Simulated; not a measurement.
## 1T-CaClBr bilayer, AA: dipole of the cell against applied field, fitted and tested on a withheld row

System: 1T-CaClBr bilayer, AA, 2 Br, 2 Ca and 2 Cl in the cell. Cell as run: a = 4.050, b = 4.050, c = 26.757 Å, angles 90.0, 90.0, 120.0°, 6 atoms. From the study “1T-CaClBr bilayer (AA) in a perpendicular field”.

Method: plane-wave DFT, LDA, built-in PAW; response to a field along the normal, atoms held. The program's warnings: xc potential rough in thin density. Semilocal functionals give gaps that are too small, and excitons are not included. The field series itself is without spin-orbit coupling.

Computed values, one withheld:

```
applied field (V/Å)  dipole of the cell (e·Å)
               -0.2                   -0.0807
               -0.1                   -0.0188
                  0                         ?
                0.1                    0.1049
                0.2                    0.1668
               0.35                    0.2597
```

What dipole of the cell should the row at applied field = 0 V/Å hold? Fit a suitable law to the other rows.

**Law.** In a weak field the induced dipole is proportional to the field, so the points should lie on a straight line whose intercept is the permanent dipole. In symbols, p = c0 + c1 F, with dipole of the cell in e·Å.

**Fit.** Least squares on 5 rows: the means are 0.07 for F and 0.08638 for the value; the sums about the means are Sxx = 0.198 and Sxy = 0.122532. So c1 = Sxy/Sxx = 0.618848 and c0 = 0.08638 − c1 × 0.07 = 0.043061.

```
applied field (V/Å)  computed       fit  computed − fit
               -0.2   -0.0807  -0.08071         0.00001
               -0.1   -0.0188  -0.01882         0.00002
                0.1    0.1049   0.10495        -0.00005
                0.2    0.1668   0.16683        -0.00003
               0.35    0.2597   0.25966         0.00004
```

The slope, 0.619 e Å²/V, is the response of the cell; times 14.40 eV Å it is a polarisability volume α of 8.91 Å³. Over the cell's area of 14.2 Å², 4πα/A = 7.88 Å, which in a slab model is d (1 − 1/ε).

**Prediction.** At applied field = 0 V/Å the law predicts 0.04306 e·Å. The computed value is 0.0431 e·Å, within one unit of its last digit of the prediction. The row lies between fitted rows, so this is an interpolation. The miss is of the size of the rounding of the printed values.

Wall times in the study that this comes from, which may hold more runs than are used here (LDA, CaBrCl, 6 atoms, k-mesh 12×12×1, cutoff 420 eV), all on 4 threads of Intel Xeon 6975P-C (Granite Rapids), shared host:

| run | runs | wall time |
| --- | --- | --- |
| SCF, bands and DOS | 2 | 12 s each |
| SCF and bands | 4 | 6 to 6.2 s each |

[Logs are printed without paths, hosts, clocks, repeated set-up lines and the standing remarks that a program may print on its own settings, such as how far it seeks lower states.]

[Hosts, paths, dates, database ids (printed as entryN), source tags and the programs' standing remarks are cut or masked in the printed files.]

[Maps of the electrostatic potential energy from the program leave out the sawtooth potential of an applied field or a dipole correction, so their vacuum need not be flat; planar profiles and work functions include it.]
